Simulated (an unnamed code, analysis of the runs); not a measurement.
# Conductance against length: (C≡C)1 chain with methyl sulfide ends, between Au (111) faces with adatoms, and longer members, part 2 of 5

How fast does the conductance fall as the molecule grows?

unnamed code; DFT PBE, plane waves, PAW; relaxation of a junction, electrodes held but for their tips (the session's first sound run).

So far. Step 2 (Relaxation of the scattering region, 86 atoms, molecule …): The largest force component on a free atom ends at 0.029 eV/Å, under the limit of 0.05. The apex atoms end 6.42 Å apart, and their nearest bridge atoms lie at 2.47 Å (Au–S) and 2.46 Å (Au–S).

### Step 3. Transmission, 86 atoms, molecule oligoyne 1, methyl sulfide ends, units 1

This step: DFT PBE, plane waves, PAW; transmission of a junction between electrodes (unnamed code).

The cell is now read as a scatterer between two semi-infinite leads, named by two sites one period apart. The scattering states in its self-consistent potential are matched to the leads' states at each energy. A mesh across the current samples the surface zone of the faces.

The input, input.yaml:

```yaml
crystal:
  lattice:
    - [8.8246926292, 0.0, 0.0]
    - [4.4123463146, 7.6424079975, 0.0]
    - [0.0, 0.0, 27.4860431442]
  atoms:
    - { symbol: Au, position: [0.722222222, 0.722222222, 0.0] }
    - { symbol: Au, position: [0.722222222, 0.055555556, 0.0] }
    - { symbol: Au, position: [0.722222222, 0.388888889, 0.0] }
    - { symbol: Au, position: [0.055555556, 0.722222222, 0.0] }
    - { symbol: Au, position: [0.055555556, 0.055555556, 0.0] }
    - { symbol: Au, position: [0.055555556, 0.388888889, 0.0] }
    - { symbol: Au, position: [0.388888889, 0.722222222, 0.0] }
    - { symbol: Au, position: [0.388888889, 0.055555556, 0.0] }
    - { symbol: Au, position: [0.388888889, 0.388888889, 0.0] }
    - { symbol: Au, position: [0.833333333, 0.833333333, 0.087381698] }
    - { symbol: Au, position: [0.833333333, 0.166666667, 0.087381698] }
    - { symbol: Au, position: [0.833333333, 0.5, 0.087381698] }
    - { symbol: Au, position: [0.166666667, 0.833333333, 0.087381698] }
    - { symbol: Au, position: [0.166666667, 0.166666667, 0.087381698] }
    - { symbol: Au, position: [0.166666667, 0.5, 0.087381698] }
    - { symbol: Au, position: [0.5, 0.833333333, 0.087381698] }
    - { symbol: Au, position: [0.5, 0.166666667, 0.087381698] }
    - { symbol: Au, position: [0.5, 0.5, 0.087381698] }
    - { symbol: Au, position: [0.944444444, 0.944444444, 0.174763396] }
    - { symbol: Au, position: [0.944444444, 0.277777778, 0.174763396] }
    - { symbol: Au, position: [0.944444444, 0.611111111, 0.174763396] }
    - { symbol: Au, position: [0.277777778, 0.944444444, 0.174763396] }
    - { symbol: Au, position: [0.277777778, 0.277777778, 0.174763396] }
    - { symbol: Au, position: [0.277777778, 0.611111111, 0.174763396] }
    - { symbol: Au, position: [0.611111111, 0.944444444, 0.174763396] }
    - { symbol: Au, position: [0.611111111, 0.277777778, 0.174763396] }
    - { symbol: Au, position: [0.611111111, 0.611111111, 0.174763396] }
    - { symbol: Au, position: [0.055555556, 0.055555556, 0.262145094] }
    - { symbol: Au, position: [0.055555556, 0.388888889, 0.262145094] }
    - { symbol: Au, position: [0.055555556, 0.722222222, 0.262145094] }
    - { symbol: Au, position: [0.388888889, 0.055555556, 0.262145094] }
    - { symbol: Au, position: [0.388888889, 0.388888889, 0.262145094] }
    - { symbol: Au, position: [0.388888889, 0.722222222, 0.262145094] }
    - { symbol: Au, position: [0.722222222, 0.055555556, 0.262145094] }
    - { symbol: Au, position: [0.722222222, 0.388888889, 0.262145094] }
    - { symbol: Au, position: [0.722222222, 0.722222222, 0.262145094] }
    - { symbol: Au, position: [0.5080784093, 0.4852987969, 0.3395912182] }
    - { symbol: S, position: [0.2716088031, 0.5282084767, 0.3956654601] }
    - { symbol: C, position: [0.318547459, 0.3087324667, 0.4133089256] }
    - { symbol: C, position: [0.3495960978, 0.5912965178, 0.4415283726] }
    - { symbol: C, position: [0.4121247515, 0.6495333196, 0.4709906001] }
    - { symbol: S, position: [0.4837163745, 0.7216538935, 0.5163018124] }
    - { symbol: C, position: [0.7062953967, 0.6620321199, 0.4976764696] }
    - { symbol: H, position: [0.2857837834, 0.257202809, 0.3810930483] }
    - { symbol: H, position: [0.4571311094, 0.2272373268, 0.422355838] }
    - { symbol: H, position: [1.234520771, 0.3202392205, 0.4440526579] }
    - { symbol: H, position: [0.7808568667, 0.5227123263, 0.4887256627] }
    - { symbol: H, position: [0.762907019, 0.6907710617, 0.529488057] }
    - { symbol: H, position: [0.6983119344, 0.7435768295, 0.4666543652] }
    - { symbol: Au, position: [0.5155359178, 0.491409837, 0.5729573949] }
    - { symbol: Au, position: [0.277777778, 0.277777778, 0.650473208] }
    - { symbol: Au, position: [0.277777778, 0.611111111, 0.650473208] }
    - { symbol: Au, position: [0.277777778, 0.944444444, 0.650473208] }
    - { symbol: Au, position: [0.611111111, 0.277777778, 0.650473208] }
    - { symbol: Au, position: [0.611111111, 0.611111111, 0.650473208] }
    - { symbol: Au, position: [0.611111111, 0.944444444, 0.650473208] }
    - { symbol: Au, position: [0.944444444, 0.277777778, 0.650473208] }
    - { symbol: Au, position: [0.944444444, 0.611111111, 0.650473208] }
    - { symbol: Au, position: [0.944444444, 0.944444444, 0.650473208] }
    - { symbol: Au, position: [0.388888889, 0.388888889, 0.737854906] }
    - { symbol: Au, position: [0.388888889, 0.722222222, 0.737854906] }
    - { symbol: Au, position: [0.388888889, 0.055555556, 0.737854906] }
    - { symbol: Au, position: [0.722222222, 0.388888889, 0.737854906] }
    - { symbol: Au, position: [0.722222222, 0.722222222, 0.737854906] }
    - { symbol: Au, position: [0.722222222, 0.055555556, 0.737854906] }
    - { symbol: Au, position: [0.055555556, 0.388888889, 0.737854906] }
    - { symbol: Au, position: [0.055555556, 0.722222222, 0.737854906] }
    - { symbol: Au, position: [0.055555556, 0.055555556, 0.737854906] }
    - { symbol: Au, position: [0.5, 0.5, 0.825236604] }
    - { symbol: Au, position: [0.5, 0.833333333, 0.825236604] }
    - { symbol: Au, position: [0.5, 0.166666667, 0.825236604] }
    - { symbol: Au, position: [0.833333333, 0.5, 0.825236604] }
    - { symbol: Au, position: [0.833333333, 0.833333333, 0.825236604] }
    - { symbol: Au, position: [0.833333333, 0.166666667, 0.825236604] }
    - { symbol: Au, position: [0.166666667, 0.5, 0.825236604] }
    - { symbol: Au, position: [0.166666667, 0.833333333, 0.825236604] }
    - { symbol: Au, position: [0.166666667, 0.166666667, 0.825236604] }
    - { symbol: Au, position: [0.611111111, 0.611111111, 0.912618302] }
    - { symbol: Au, position: [0.611111111, 0.944444444, 0.912618302] }
    - { symbol: Au, position: [0.611111111, 0.277777778, 0.912618302] }
    - { symbol: Au, position: [0.944444444, 0.611111111, 0.912618302] }
    - { symbol: Au, position: [0.944444444, 0.944444444, 0.912618302] }
    - { symbol: Au, position: [0.944444444, 0.277777778, 0.912618302] }
    - { symbol: Au, position: [0.277777778, 0.611111111, 0.912618302] }
    - { symbol: Au, position: [0.277777778, 0.944444444, 0.912618302] }
    - { symbol: Au, position: [0.277777778, 0.277777778, 0.912618302] }
kpoints:
  mp_grid: { grid: [4, 4, 1] }
scf:
  occupations: { method: fermi_dirac, width: 0.1 }
hamiltonian:
  xc: pbe
output:
  transmission: { leads: [[77, 0]], e_range: [-0.7, 0.7], de: 0.035, kmesh: [4, 4] }
  dos: { projected: true, e_range: [-5, 4] }
  write_potential: true
  write_density: true
  volumetric_format: npy
```

Launch:

```
$ dft run input.yaml --threads 16 --pin off --max-ram 61440MiB --backend cuda --events-out ev --progress --plain --runs-dir out --max-vram 78GiB
```

Numbers of over 12 decimals in the logs are rounded to 6 here.

Output:

```text
[...]
Crystal: 86 atoms, lattice volume = 1853.711 Å³
Basis set: ecut = 420 eV, 36169 PW (Γ)
Bands: 864, of which v1, the nominal top of the filled ones, is band 720 counted from 1 (719 counted from 0)
Symmetry: 1 space group operations
[...]
k-points: 10 of 16 (time reversal used)
[...]
SCF iter   1: F=—  HF=-975945.626255 eV  |F-HF|=—  |Δ(HF+E_count)|=         —  Δρ=3.90e-3  dr2=9.83e0  ethr=1.77e-3  ⟨swp⟩=6.0  Hψ=33404  notcnv=0  defer=13
[...]
SCF iter   9: F=-975945.385628 eV  HF=-975945.385628 eV  |F-HF|=2.04e-8  |Δ(HF+E_count)|=   1.39e-8  Δρ=1.07e-6  dr2=3.23e-8  ethr=6.94e-12  ⟨swp⟩=11.8  Hψ=36518  notcnv=0
SCF 1 converged in 9 iterations: F = -975945.385628 eV  dr2 = 3.23e-8
[...]
transmission: 49 of 430 steps passed
transmission: 90 of 430 steps passed
[...]
transmission: 387 of 430 steps passed
[...]
SCF converged after 9 iterations
[...]
--- Transmission ---
  basis      : 595 plane waves across, 43 finite elements along
  points     : 10, standing for a mesh of 4 x 4
  on the GPU : 9 of these points; the CPU solved the others: they were too small for the GPU, or it had no memory for them, could not solve them or had refused or failed an earlier call
  filling    : by the input's occupations and mesh, since the crystals that have channels conduct as metals do. If one of these is a semiconductor, that mesh has misplaced its level
  energies   : 41 from -0.700000 to 0.700000 eV about the Fermi level, 0.035000 eV apart; the leads are filled to 0.000000 eV, and channels, transmission and decay are at 0.000000 eV
  crystal 0  : Au9, at the sites [77, 0], period 2.4018 Å, over 19.21 Å; its Hamiltonian steps by up to 25.8 meV: too much for a lead, lay more layers or, if its atoms are ordered, name the step of that order
    offset         : up to 0.0000 Å between an atom of the period and one for which it stands
    filled         : 0.7 meV over the level at which it is neutral
    channels       : 7.687500e0 a spin
    conductance    : 8.8214e14 S/m² at 300 K; may be off by some 0.0 % by where its bands' edges are placed, 11.5 % from the k-mesh, 0.0 % from the distance to neutral
  junction   : crystal 0 to crystal 0, -0.50 to 24.58 Å
    transmission   : 2.867132e-2 a spin
    conductance    : 3.3229e12 S/m² at 300 K (2.2970e12 on every other point, 3.2967e12 on every other energy)
    error estimate : 0.8 % from the energy spacing and 9.0 % from band edges of the leads and from resonances (wavevectors taken as independent; lower de), 59.1 % from the k-mesh, 19.9 % from the steps of its leads' Hamiltonians or their offsets (lay more layers), 0.1 % from the distance to neutral
    resistance     : 2.9981e-1 Ω µm² beyond half of each lead's own
```

Run time: 6.6 min. Hardware: 1 × NVIDIA GB200 with 16 threads of Arm Neoverse V2, shared host; peak memory 17 GiB.

Numbers from this step:

```
energy at zero smearing                                      : -975944.9041 eV
transmission at the energy nearest the Fermi level, one spin : 0.02867
step of the lead's Hamiltonian                               : 25.8 meV
conductance of the junction                                  : 0.02892 G₀
conductance of the bulk lead, a 3×3 cell, mean over the mesh : 7.678 G₀
channels of the bulk lead, one spin, mean over the mesh      : 7.688
```

Table of transmission, one spin by energy, zero at the Fermi level:

| energy (eV) | transmission, one spin |
| --- | --- |
| -0.700 | 0.0338 |
| -0.665 | 0.0341 |
| -0.595 | 0.0375 |
| -0.560 | 0.0404 |
| -0.525 | 0.0424 |
| -0.490 | 0.0417 |
| -0.455 | 0.0384 |
| -0.420 | 0.0348 |
| -0.350 | 0.0298 |
| -0.315 | 0.0289 |
| -0.280 | 0.028 |
| -0.210 | 0.0274 |
| -0.175 | 0.0273 |
| -0.105 | 0.0274 |
| -0.070 | 0.0277 |
| -0.035 | 0.0281 |
| 0.000 | 0.0287 |
| 0.035 | 0.0295 |
| 0.070 | 0.0307 |
| 0.105 | 0.0321 |
| 0.175 | 0.0388 |
| 0.210 | 0.0591 |
| 0.280 | 0.0324 |
| 0.315 | 0.0252 |
| 0.350 | 0.0219 |
| 0.420 | 0.0197 |
| 0.455 | 0.0194 |
| 0.490 | 0.0194 |
| 0.560 | 0.0199 |
| 0.595 | 0.0203 |
| 0.665 | 0.0213 |
| 0.700 | 0.0220 |

Open channels of the lead, one spin against energy, zero at the Fermi level:

| energy (eV) | open channels of the lead, one spin |
| --- | --- |
| -0.700 | 5.69 |
| -0.665 | 5.81 |
| -0.595 | 5.81 |
| -0.560 | 5.81 |
| -0.490 | 5.81 |
| -0.455 | 5.81 |
| -0.420 | 6.56 |
| -0.350 | 6.56 |
| -0.315 | 7.31 |
| -0.280 | 7.69 |
| -0.210 | 7.69 |
| -0.175 | 7.69 |
| -0.105 | 7.69 |
| -0.070 | 7.69 |
| -0.035 | 7.69 |
| 0.000 | 7.69 |
| 0.035 | 7.69 |
| 0.070 | 7.69 |
| 0.105 | 7.69 |
| 0.175 | 7.69 |
| 0.210 | 7.69 |
| 0.280 | 7.31 |
| 0.315 | 7.31 |
| 0.350 | 7.31 |
| 0.420 | 7.31 |
| 0.455 | 7.31 |
| 0.490 | 7.31 |
| 0.560 | 7.31 |
| 0.595 | 7.31 |
| 0.665 | 7.31 |
| 0.700 | 7.31 |

The planar mean of the electrostatic potential energy, less the Fermi level oscillates, so the rows of the table below give means over windows of 2.43 Å about each position, cut where the curve ends. Its maxima inside the range that stand out by 2 % of the span (Å: eV): 1.3: 0.773, 3.6: 0.927, 5.9: 0.558, 8.7: 2.77, 12.5: 1.75, 15.0: 2.64, 16.5: 2.83, 19.0: 0.950, 21.5: 0.937, 23.9: 0.913, 26.3: 0.859. Its minima: 2.3: -15.9, 4.9: -16.2, 7.2: -16, 11.5: 0.994, 13.7: 0.952, 15.7: 2.21, 17.8: -15.7, 20.3: -16.2, 22.6: -16.1, 25.1: -16.2.

The planar mean of the electrostatic potential energy, less the Fermi level by z; means over each step:

| z (Å) | planar mean of the electrostatic potential energy, less the Fermi level (eV) |
| --- | --- |
| 1.22 | -7.93 |
| 3.65 | -7.93 |
| 6.08 | -7.84 |
| 8.51 | -1.77 |
| 10.94 | 1.71 |
| 13.37 | 1.48 |
| 15.80 | 2.13 |
| 18.23 | -7.51 |
| 20.66 | -7.81 |
| 23.09 | -7.77 |
| 25.52 | -7.82 |

By hand: the program gives 3.3229 × 10^12 S/m² over the cell's cross-section of 67.44 Å² = 6.744 × 10^-19 m², so one cell conducts 2.241 × 10^-6 S. Divided by G0 = 2e²/h = 7.748 × 10^-5 S this is 0.0289 G0, a resistance of 446 kΩ.

The conductance is 0.0289 G₀. The value hangs on where a semilocal functional puts the molecule's levels, which is known only roughly. The lead's Hamiltonian steps by 25.8 meV, which the program calls too much for a lead. The largest term of the program's error estimate is 59 %, from the k-mesh.

### Step 4. Conductance and thermopower from T(E), 86 atoms

This step: Landauer integrals over the computed T(E), interpolated linearly between its energies (analysis of the runs above).

Conductance and thermopower are moments of T(E) over the thermal window; sliding the window along E stands for a gate that leaves T(E) rigid.

This step gave:

| Item | Value |
| --- | --- |
| conductance at 300 K, interpolated from T(E) | 0.02892 G₀ |
| thermopower at 300 K | -5.975 μV/K |
| Lorenz number over L0 | 1.031 |

T(E) held rigid; rough near sharp steps of T(E). Conductance at 300 K against shift of the leads' level:

| shift of the leads' level (eV) | conductance at 300 K (G₀) |
| --- | --- |
| -0.350 | 0.0306 |
| -0.300 | 0.0288 |
| -0.250 | 0.0279 |
| -0.200 | 0.0275 |
| -0.150 | 0.0274 |
| -0.100 | 0.0276 |
| -0.050 | 0.0280 |
| 0.000 | 0.0289 |
| 0.050 | 0.0304 |
| 0.100 | 0.0330 |
| 0.150 | 0.0382 |
| 0.200 | 0.0449 |
| 0.250 | 0.0418 |
| 0.300 | 0.0311 |
| 0.350 | 0.0239 |

T(E) held rigid; rough near sharp steps of T(E). Table of thermopower at 300 K by shift of the leads' level:

| shift of the leads' level (eV) | thermopower at 300 K (μV/K) |
| --- | --- |
| -0.350 | 11.3 |
| -0.300 | 6.79 |
| -0.250 | 3.45 |
| -0.200 | 1.29 |
| -0.150 | -0.238 |
| -0.100 | -1.75 |
| -0.050 | -3.55 |
| 0.000 | -5.97 |
| 0.050 | -9.77 |
| 0.100 | -16.4 |
| 0.150 | -23.1 |
| 0.200 | -8.05 |
| 0.250 | 26.9 |
| 0.300 | 42.0 |
| 0.350 | 30.5 |

The two levels move by half the bias each and T(E) is held rigid. Table of current from the zero-bias T(E) by bias:

| bias (V) | current from the zero-bias T(E) (μA) |
| --- | --- |
| 0.000 | 0 |
| 0.100 | 0.225 |
| 0.200 | 0.455 |
| 0.300 | 0.698 |
| 0.400 | 0.966 |
| 0.500 | 1.25 |
| 0.600 | 1.50 |
| 0.700 | 1.72 |
| 0.800 | 1.93 |

By hand, Mott's formula: S = −(π²k²T/3e) d ln T/dE, and π²k²T/3e = 7.33 μV/K × eV at 300 K. The computed T is 0.0277 at -0.070 eV and 0.0307 at +0.070 eV, so d ln T/dE ≈ 0.747 per eV and S ≈ -5.47 μV/K, against -5.97 from the integrals.

The thermopower is -5.97 μV/K. The Lorenz ratio is 1.03, where the Wiedemann-Franz law gives 1. These values rest on a semilocal level alignment and on the mesh across the current. Moving the level by up to 0.1 eV either way gives -16 to -1.8 μV/K.

[end of part 2 of 5]

[Logs are printed without paths, hosts, clocks, repeated set-up lines and the standing remarks that a program may print on its own settings, such as how far it seeks lower states.]

[Hosts, paths, dates, database ids (printed as entryN), source tags and the programs' standing remarks are cut or masked in the printed files.]
